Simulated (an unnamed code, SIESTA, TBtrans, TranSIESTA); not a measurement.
## Transport through Al(111) with the stacking steps -

Aim: how much does the transmission of Al(111) with the stacking steps - hang on the level of theory, and what does each level cost? The current runs along the third cell vector; the first and last atoms are layers of the leads.

Calculated with SIESTA 5.4.2, TranSIESTA 5.4.2, TBtrans 5.4.2 and the unnamed code; PBE, numerical atomic orbitals (DZP), PseudoDojo norm-conserving files converted to PSML; other levels are named step by step, in the first sound run; inputs show where later runs differ.

## 1. Set-up

The cell holds 14 atoms: 14 Al. Its edges and angles: a = 2.857 Å, b = 2.857 Å, c = 32.655 Å, α = 90.0°, β = 90.0°, γ = 60.0°. Regions: left electrode layer, 3 atoms (3 Al); scattering region, 8 atoms (8 Al); right electrode layer, 3 atoms (3 Al). The structure's axis is c.

As a file:

```xyz
14
Lattice="2.8567 0.0000 0.0000 1.4284 2.4740 0.0000 0.0000 0.0000 32.6549" Properties=species:S:1:pos:R:3 pbc="T T T"
Al    0.0000    0.0000    1.1662
Al    1.4284    0.8247    3.4987
Al    2.8567    1.6493    5.8312
Al    0.0000    0.0000    8.1637
Al    1.4284    0.8247   10.4962
Al    2.8567    1.6493   12.8287
Al    1.4284    0.8247   15.1612
Al    2.8567    1.6493   17.4937
Al    0.0000    0.0000   19.8262
Al    1.4284    0.8247   22.1587
Al    2.8567    1.6493   24.4912
Al    0.0000    0.0000   26.8237
Al    1.4284    0.8247   29.1562
Al    2.8567    1.6493   31.4887
```

## 2. Bulk run of the lead

The half-infinite leads enter through self-energies, which come from the Hamiltonian of one bulk principal layer. This run also gives the lead's Fermi level, to which the junction is matched.

ELEC.fdf

```
SystemLabel ELEC
NumberOfAtoms 3
NumberOfSpecies 1
%block ChemicalSpeciesLabel
  1 13 Al
%endblock ChemicalSpeciesLabel
LatticeConstant 1.0 Ang
%block LatticeVectors
  2.856711 0.000000 0.000000
  1.428356 2.473985 0.000000
  0.000000 0.000000 6.997485
%endblock LatticeVectors
AtomicCoordinatesFormat Ang
%block AtomicCoordinatesAndAtomicSpecies
  0.000000 0.000000 1.166248 1
  1.428356 0.824662 3.498743 1
  2.856711 1.649323 5.831238 1
%endblock AtomicCoordinatesAndAtomicSpecies
XC.Functional GGA
XC.Authors PBE
PAO.BasisSize DZP
PAO.EnergyShift 0.01 Ry
PAO.SplitNorm 0.15
Mesh.Cutoff 250 Ry
ElectronicTemperature 300 K
Spin non-polarized
MaxSCFIterations 200
SCF.MustConverge true
SCF.DM.Tolerance 0.0001
SCF.H.Tolerance 0.001 eV
SCF.Mixer.Method Pulay
SCF.Mixer.Weight 0.05
SCF.Mixer.History 10
WriteMullikenPop 1
%block kgrid.MonkhorstPack
  10 0 0 0.0
  0 10 0 0.0
  0 0 14 0.0
%endblock kgrid.MonkhorstPack
Diag.ParallelOverK true
TS.HS.Save true
TS.DE.Save true
```

Launch:

```bash
> OMP_NUM_THREADS=1 mpirun -n 4 siesta ELEC.fdf > dzp.lead.out
```

The program printed:

```text
[set-up: chosen lines alone; mixer, timer, moment and ruler lines and repeats of a warning are left out throughout]
                           *  WELCOME TO SIESTA  *
reinit: Reading from file ELEC.fdf
reinit: System Label: ELEC
%block PAO.Basis                 # Define Basis set
# WARNING: This information might be incomplete!
Al                    2                    # Species label, number of l-shells
 n=3   0   2                         # n, l, Nzeta
   6.130      4.449
   1.000      1.000
 n=3   1   2 P   1                   # n, l, Nzeta, Polarization, NzetaPol
   7.969      5.883
   1.000      1.000
%endblock PAO.Basis
siesta: System type = bulk
initatomlists: Number of atoms, orbitals, and projectors:      3    39    54
redata: Spin configuration                          = none
redata: Mesh Cutoff                                 =   250.0000 Ry
redata: Max. number of SCF Iter                     =      200
Total number of electrons:     9.000000
siesta: k-grid: Number of k-points = 760
Attempting to read DM from file... Failed...
InitMesh: MESH = 24 x 24 x 72 = 41472
InitMesh: Mesh cutoff (required, used) =   250.000   260.094 Ry
[...]
iscf     Eharris(eV)        E_KS(eV)     FreeEng(eV)     dDmax    Ef(eV) dHmax(eV)
   scf:    1     -180.318969     -188.918706     -188.922115  1.649283 -4.521810  0.068800
   scf:    2     -188.919394     -188.919050     -188.922473  0.001821 -4.523601  0.065170
   scf:    3     -188.924782     -188.921995     -188.925636  0.031038 -4.556494  0.000703
   scf:    4     -188.922000     -188.921998     -188.925637  0.000237 -4.556341  0.000386
   scf:    5     -188.921997     -188.921998     -188.925637  0.000096 -4.556572  0.000046
SCF Convergence by DM+H criterion
max |DM_out - DM_in|         :     0.0000958311
max |H_out - H_in|      (eV) :     0.0000460933
SCF cycle converged after 5 iterations
[...]
siesta: E_KS(eV) =             -188.9220
[...]
Max    0.000001    constrained
[...]
siesta: Final energy (eV):
siesta:  Band Struct. =     -82.033677
siesta:       Kinetic =      69.323179
siesta:       Hartree =       0.282152
siesta:         Edftu =       0.000000
siesta:       Eso     =       0.000000
siesta:    Ext. field =       0.000000
siesta:         Exch. =     -75.419854
siesta:         Corr. =     -12.986042
siesta:     Bulk bias =       0.000000
siesta:   Exch.-corr. =     -88.405896
siesta:  Ion-electron =     -63.379743
siesta:       Ion-ion =    -106.741689
siesta:       Ekinion =       0.000000
siesta: D3 dispersion =       0.000000
siesta:         Total =    -188.921998
siesta:         Fermi =      -4.556572
[...]
WARNING: BASIS_ENTHALPY and BASIS_HARRIS_ENTHALPY files are deprecated. They will be removed in future releases.
[...]
Mulliken Atomic Populations:
Atom #   charge [q] valence [e]  Species
     1     0.000000    3.000000  Al
     2    -0.000000    3.000000  Al
     3    -0.000000    3.000000  Al
--------------------
 Total    -0.000000
[...]
Job completed
Job completed
```

Wall time 16 s (4 MPI ranks of Arm Neoverse N1, shared host); peak memory 0.68 GiB.

This step gave:

```yaml
free_energy: -188.9256 eV
fermi_energy: -4.557 eV
orbitals: 39
largest_coupling_past_the_next_principal_layer: 1.08e-7 eV
```

SIESTA lists orbital radii in bohr. The longest on the lead's atoms, 7.97 bohr, is 4.22 Å, so two such orbitals overlap up to 8.43 Å; the nearest atoms of layers two apart are 9.47 Å apart. The projectors of the pseudopotentials let the Hamiltonian reach a little farther than the overlap.

The open system couples each principal layer to its neighbours alone. The stored Hamiltonian's elements past the next layer are 1.1e-7 eV at most, small enough to leave out.

## 3. Self-consistent junction, 0 V, case PBE, DZP

This step: PBE, numerical atomic orbitals (DZP), PseudoDojo norm-conserving files converted to PSML; open system by non-equilibrium Green functions (TranSIESTA 5.4.2).

The scattering region is made self-consistent with the leads attached; the density comes from a contour in the complex plane, and the charge is free to flow in or out.

DEV.fdf

```
SystemLabel DEV
NumberOfAtoms 14
NumberOfSpecies 1
%block ChemicalSpeciesLabel
  1 13 Al
%endblock ChemicalSpeciesLabel
LatticeConstant 1.0 Ang
%block LatticeVectors
  2.856711 0.000000 0.000000
  1.428356 2.473985 0.000000
  0.000000 0.000000 32.654931
%endblock LatticeVectors
AtomicCoordinatesFormat Ang
%block AtomicCoordinatesAndAtomicSpecies
  0.000000 0.000000 1.166248 1
  1.428356 0.824662 3.498743 1
  2.856711 1.649323 5.831238 1
  0.000000 0.000000 8.163733 1
  1.428356 0.824662 10.496228 1
  2.856711 1.649323 12.828723 1
  1.428356 0.824662 15.161218 1
  2.856711 1.649323 17.493713 1
  0.000000 0.000000 19.826208 1
  1.428356 0.824662 22.158703 1
  2.856711 1.649323 24.491198 1
  0.000000 0.000000 26.823694 1
  1.428356 0.824662 29.156189 1
  2.856711 1.649323 31.488684 1
%endblock AtomicCoordinatesAndAtomicSpecies
XC.Functional GGA
XC.Authors PBE
PAO.BasisSize DZP
PAO.EnergyShift 0.01 Ry
PAO.SplitNorm 0.15
Mesh.Cutoff 250 Ry
ElectronicTemperature 300 K
Spin non-polarized
MaxSCFIterations 200
SCF.MustConverge true
SCF.DM.Tolerance 0.002
SCF.H.Tolerance 0.03 eV
TS.SCF.DM.Tolerance 0.0001
TS.SCF.H.Tolerance 2.205e-04 Ry
SCF.Mixer.Method Pulay
SCF.Mixer.Weight 0.05
SCF.Mixer.History 10
WriteMullikenPop 1
%block kgrid.MonkhorstPack
  10 0 0 0.0
  0 10 0 0.0
  0 0 2 0.0
%endblock kgrid.MonkhorstPack
%block TS.Elecs
  Left
  Right
%endblock TS.Elecs
%block TS.Elec.Left
  HS ELEC.TSHS
  DM-init bulk
  chemical-potential Left
  semi-inf-direction -A3
  electrode-position 1
  bulk true
  Eta 0.0001 eV
  Out-of-core true
  tbt.Out-of-core false
%endblock TS.Elec.Left
%block TS.Elec.Right
  HS ELEC.TSHS
  DM-init bulk
  chemical-potential Right
  semi-inf-direction +A3
  electrode-position end -1
  bulk true
  Eta 0.0001 eV
  Out-of-core true
  tbt.Out-of-core false
%endblock TS.Elec.Right
%block TS.ChemPots
  Left
  Right
%endblock TS.ChemPots
%block TS.ChemPot.Left
  mu V/2
  contour.eq
    begin
      C-Left
      T-Left
    end
%endblock TS.ChemPot.Left
%block TS.Contour.C-Left
  part circle
  from -30.0 eV + V/2 to -10 kT + V/2
  points 25
  method g-legendre
%endblock TS.Contour.C-Left
%block TS.Contour.T-Left
  part tail
  from prev to inf
  points 10
  method g-fermi
%endblock TS.Contour.T-Left
%block TS.ChemPot.Right
  mu -V/2
  contour.eq
    begin
      C-Right
      T-Right
    end
%endblock TS.ChemPot.Right
%block TS.Contour.C-Right
  part circle
  from -30.0 eV - V/2 to -10 kT - V/2
  points 25
  method g-legendre
%endblock TS.Contour.C-Right
%block TS.Contour.T-Right
  part tail
  from prev to inf
  points 10
  method g-fermi
%endblock TS.Contour.T-Right
TS.Elecs.Neglect.Principal true
TS.Contours.Eq.Pole 2.5 eV
%block TS.Contours.nEq
  neq
%endblock TS.Contours.nEq
%block TS.Contour.nEq.neq
  part line
  from -|V|/2 - 5 kT to |V|/2 + 5 kT
  delta 0.02 eV
  method mid-rule
%endblock TS.Contour.nEq.neq
Diag.ParallelOverK true
SaveElectrostaticPotential true
DM.UseSaveDM true
SolutionMethod transiesta
TS.Voltage 0 eV
TS.SCF.dQ.Converge false
TS.Contours.nEq.Eta 0.005 eV
```

Launch:

```bash
> OMP_NUM_THREADS=1 mpirun -n 4 siesta DEV.fdf > dzp.scf0.out
```

The program printed:

```text
[set-up: chosen lines alone; mixer, timer, moment and ruler lines and repeats of a warning are left out throughout]
                           *  WELCOME TO SIESTA  *
reinit: Reading from file DEV.fdf
reinit: System Label: DEV
# WARNING: This information might be incomplete!
siesta: System type = bulk
initatomlists: Number of atoms, orbitals, and projectors:     14   182   252
redata: Spin configuration                          = none
redata: Mesh Cutoff                                 =   250.0000 Ry
redata: Max. number of SCF Iter                     =      200
Total number of electrons:    42.000000
siesta: k-grid: Number of k-points = 116
Electrode: Left has very few k-points in the semi-infinite direction, at least 20 is recommended.
ts: Voltage                                         =    0.0000 Volts
ts: Electronic temperature                          =  300.000000 K
ts: Solution method                                 =    BTD
ts:           >> Electrodes <<
ts: >> Left
ts:   Semi-infinite direction for electrode         = negative wrt. E3
ts:   Chemical shift                                =    0.000000 eV
ts:   Electronic temperature                        =  300.000000 K
ts:   Bulk H, S in electrode region                 =    T
ts: >> Right
ts:   Semi-infinite direction for electrode         = positive wrt. E3
ts:   Chemical shift                                =    0.000000 eV
ts:   Electronic temperature                        =  300.000000 K
ts:   Bulk H, S in electrode region                 =    T
ts:            >> Residual contour <<
ts:    Number of poles                              =   16
ts:          >> Equilibrium contour <<
 Left principal cell is extending out with 384 elements:
    Atom 3 connects with atom 1
    Orbital 37 connects with orbital 11
    Hamiltonian value: |H(37,6368)|@R=2 =  0.108E-06 eV
    Overlap          :  S(37,6368)|@R=2 =   0.00
 Right principal cell is extending out with 384 elements:
    Atom 1 connects with atom 3
    Orbital 11 connects with orbital 37
    Hamiltonian value: |H(11,9826)|@R=-2 =  0.108E-06 eV
    Overlap          :  S(11,9826)|@R=-2 =   0.00
Attempting to read DM, EDM from TSDE file... Failed...
Attempting to read DM from file... Failed...
transiesta: Initialization run using siesta
InitMesh: MESH = 24 x 24 x 320 = 184320
InitMesh: Mesh cutoff (required, used) =   250.000   260.094 Ry
[...]
iscf     Eharris(eV)        E_KS(eV)     FreeEng(eV)     dDmax    Ef(eV) dHmax(eV)
   scf:    1     -839.373355     -880.898657     -880.918358  1.650827 -4.562165 13.777491
   scf:    2     -799.922557     -856.902242     -856.923894  0.027954 -4.287313 86.109378
   scf:    3     -883.420570     -881.525710     -881.545710  0.020922 -4.541265  3.507333
   scf:    4     -881.575874     -881.559982     -881.579841  0.002028 -4.548930  1.734525
   scf:    5     -881.537256     -881.550146     -881.570061  0.002794 -4.568658  2.680479
   scf:    6     -881.234147     -881.489208     -881.509276  0.030769 -4.869923  5.204347
   scf:    7     -881.596628     -881.579001     -881.599136  0.002477 -4.839477  0.527752
   scf:    8     -881.358797     -881.511943     -881.532206  0.001454 -4.829117  4.483270
   scf:    9     -881.281982     -881.522223     -881.542296  0.002001 -4.863541  4.067264
   scf:   10     -881.599009     -881.575913     -881.596028  0.001477 -4.844091  1.179095
   scf:   11     -881.574626     -881.579633     -881.599779  0.000482 -4.837345  0.425112
   scf:   12     -881.579950     -881.579885     -881.600030  0.000163 -4.838122  0.413617
   scf:   13     -881.580181     -881.580426     -881.600560  0.000150 -4.840226  0.080042
   scf:   14     -881.580450     -881.580450     -881.600584  0.000044 -4.839693  0.001531
SCF Convergence by DM+H criterion
max |DM_out - DM_in|         :     0.0000444937
max |H_out - H_in|      (eV) :     0.0015306688
SCF cycle converged after 14 iterations
[...]
*  WELCOME TO TRANSIESTA  *
[...]
transiesta: Initializing bulk DM in electrodes.
[...]
transiesta: Charge distribution, target =     42.00000
Total charge                  [Q]  :     41.99538
Device                        [D]  :     23.03350
Left                          [E1] :     8.03303
Left                 / device [C1] :     0.96450
Right                         [E2] :     8.03303
Right                / device [C2] :     0.96435
Other                         [O]  :      0.96697
Excess charge                [dQ]  : -4.62463E-03
ts-q:         D        E1        C1        E2        C2         dQ
ts-q:    22.954     8.033     0.878     8.033     0.932 -0.203E+00
[...]
iscf     Eharris(eV)        E_KS(eV)     FreeEng(eV)     dDmax    Ef(eV) dHmax(eV)
ts-scf:    1    -1067.799504    -1071.044769    -1071.044769  0.046720 -4.839693  5.967238
ts-q:   232.212     8.033     1.207     8.033  -418.853 -0.210E+03
ts-scf:    2  3996744.402825  1317963.272050  1317963.272050190.986304 -4.839693**********
ts-q:    23.364     8.033     1.216     8.033     1.183  0.796E+00
ts-scf:    3    -7858.999821    -1057.111347    -1057.111347190.930330 -4.839693 65.810260
ts-q:    23.786     8.033     1.203     8.033     1.168  0.119E+01
ts-scf:    4    -1091.148240    -1075.753905    -1075.753905  0.452968 -4.839693 29.188400
ts-q:    23.159     8.033     1.049     8.033     0.984  0.225E+00
[... further lines left out ...]
ts-q:    23.023     8.033     0.976     8.033     0.971  0.244E-02
ts-scf:   16    -1074.037169    -1073.994794    -1073.994794  0.000832 -4.839693  0.067150
ts-q:    23.023     8.033     0.975     8.033     0.971  0.221E-02
ts-scf:   17    -1073.986351    -1073.990661    -1073.990661  0.000608 -4.839693  0.164373
ts-q:    23.023     8.033     0.976     8.033     0.971  0.285E-02
ts-scf:   18    -1074.008496    -1073.999527    -1073.999527  0.000317 -4.839693  0.100621
ts-q:    23.024     8.033     0.975     8.033     0.971  0.304E-02
ts-scf:   19    -1073.997770    -1073.998721    -1073.998721  0.000532 -4.839693  0.230595
ts-q:    23.024     8.033     0.975     8.033     0.971  0.259E-02
ts-scf:   20    -1073.990651    -1073.994752    -1073.994752  0.000175 -4.839693  0.186160
ts-q:    23.023     8.033     0.976     8.033     0.970  0.225E-02
ts-scf:   21    -1073.989875    -1073.992461    -1073.992461  0.000608 -4.839693  0.050093
ts-q:    23.022     8.033     0.975     8.033     0.970  0.136E-02
ts-scf:   22    -1073.970351    -1073.981520    -1073.981520  0.000341 -4.839693  0.043712
ts-q:    23.022     8.033     0.976     8.033     0.970  0.854E-03
ts-scf:   23    -1073.969296    -1073.975475    -1073.975475  0.000264 -4.839693  0.014984
ts-q:    23.022     8.033     0.976     8.033     0.970  0.116E-02
ts-scf:   24    -1073.982405    -1073.978904    -1073.978904  0.000223 -4.839693  0.011042
ts-q:    23.022     8.033     0.976     8.033     0.970  0.734E-03
ts-scf:   25    -1073.968404    -1073.973708    -1073.973708  0.000081 -4.839693  0.006855
ts-q:    23.022     8.033     0.976     8.033     0.970  0.790E-03
ts-scf:   26    -1073.975556    -1073.974626    -1073.974626  0.000051 -4.839693  0.006410
ts-q:    23.022     8.033     0.976     8.033     0.970  0.719E-03
ts-scf:   27    -1073.973213    -1073.973928    -1073.973928  0.000032 -4.839693  0.002104
SCF Convergence by DM+H criterion
max |DM_out - DM_in|         :     0.0000317278
max |H_out - H_in|      (eV) :     0.0021038058
     Q(TS) - Q(dev)          :     0.0007188215
SCF cycle converged after 27 iterations
[...]
siesta: E_KS(eV) =             -881.5572
[...]
Max    0.240028    constrained
[...]
Max    0.055981    constrained
[...]
transiesta: Charge distribution, target =     42.00000
Total charge                  [Q]  :     42.00072
Device                        [D]  :     23.02157
Left                          [E1] :     8.03303
Left                 / device [C1] :     0.97568
Right                         [E2] :     8.03303
Right                / device [C2] :     0.97043
Other                         [O]  :      0.96697
Excess charge                [dQ]  :  7.18822E-04
[...]
siesta: Final energy (eV):
siesta:  Band Struct. =    -393.072205
siesta:       Kinetic =     323.525194
siesta:       Hartree =      -9.018521
siesta:         Edftu =       0.000000
siesta:       Eso     =       0.000000
siesta:    Ext. field =       0.000000
siesta:         Exch. =    -351.975868
siesta:         Corr. =     -60.604639
siesta:     Bulk bias =       0.000000
siesta:   Exch.-corr. =    -412.580506
siesta:  Ion-electron =    -285.361790
siesta:       Ion-ion =    -498.121566
siesta:       Ekinion =       0.000000
siesta: D3 dispersion =       0.000000
siesta:         Total =    -881.557189
ts:         E-dN  =       0.000000
ts:     Band Stru =    -234.350247
ts:       Kinetic =     190.650483
ts:      Ion-elec =    -344.903818
ts:         Total =   -1073.973928
siesta:         Fermi =      -4.839693
siesta: Atomic forces (eV/Ang):
siesta:      1   -0.000000    0.000000   -0.001169
siesta:      2   -0.000001   -0.000000   -0.003913
siesta:      3    0.000000   -0.000001   -0.240028
siesta:      4    0.000000    0.000001    0.055981
siesta:      5   -0.000001   -0.000000   -0.007675
siesta:      6    0.000002    0.000002   -0.053563
siesta:      7   -0.000002   -0.000002    0.050960
siesta:      8    0.000001    0.000001    0.006287
siesta:      9    0.000000   -0.000000   -0.032273
siesta:     10   -0.000001   -0.000001    0.006943
siesta:     11    0.000000    0.000001   -0.010727
siesta:     12    0.000000   -0.000001    0.224372
siesta:     13   -0.000001   -0.000000    0.004210
siesta:     14    0.000000    0.000001    0.000702
siesta: ----------------------------------------
siesta:    Tot   -0.000000   -0.000000    0.000108
[...]
WARNING: BASIS_ENTHALPY and BASIS_HARRIS_ENTHALPY files are deprecated. They will be removed in future releases.
[...]
Mulliken Atomic Populations:
Atom #   charge [q] valence [e]  Species
     1     0.000006    2.999994  Al
     2    -0.000027    3.000027  Al
     3    -0.004336    3.004336  Al
     4     0.012891    2.987109  Al
     5     0.012886    2.987114  Al
     6    -0.021648    3.021648  Al
     7    -0.021561    3.021561  Al
     8     0.012609    2.987391  Al
     9     0.010111    2.989889  Al
    10    -0.000921    3.000921  Al
    11     0.001002    2.998998  Al
    12    -0.001801    3.001801  Al
    13     0.000069    2.999931  Al
    14     0.000002    2.999998  Al
--------------------
 Total    -0.000719
[...]
Job completed
Job completed
```

It took 4.3 min on 4 MPI ranks; peak memory 1 GiB.

This step gave:

```
orbitals                         : 182
excess charge of the open region : 7.19e-4 e
```

The open region is not held to a fixed charge; it ends 7.2e-4 electron over neutrality, which is small.

(Part 1 of 4 ends here.)

[Logs are printed without paths, hosts, clocks, repeated set-up lines and the standing remarks that a program may print on its own settings, such as how far it seeks lower states.]

[Hosts, paths, dates, database ids (printed as entryN), source tags and the programs' standing remarks are cut or masked in the printed files.]

[The hand estimate by Mott's formula is printed only where it lies within 25 % of the full integral.]
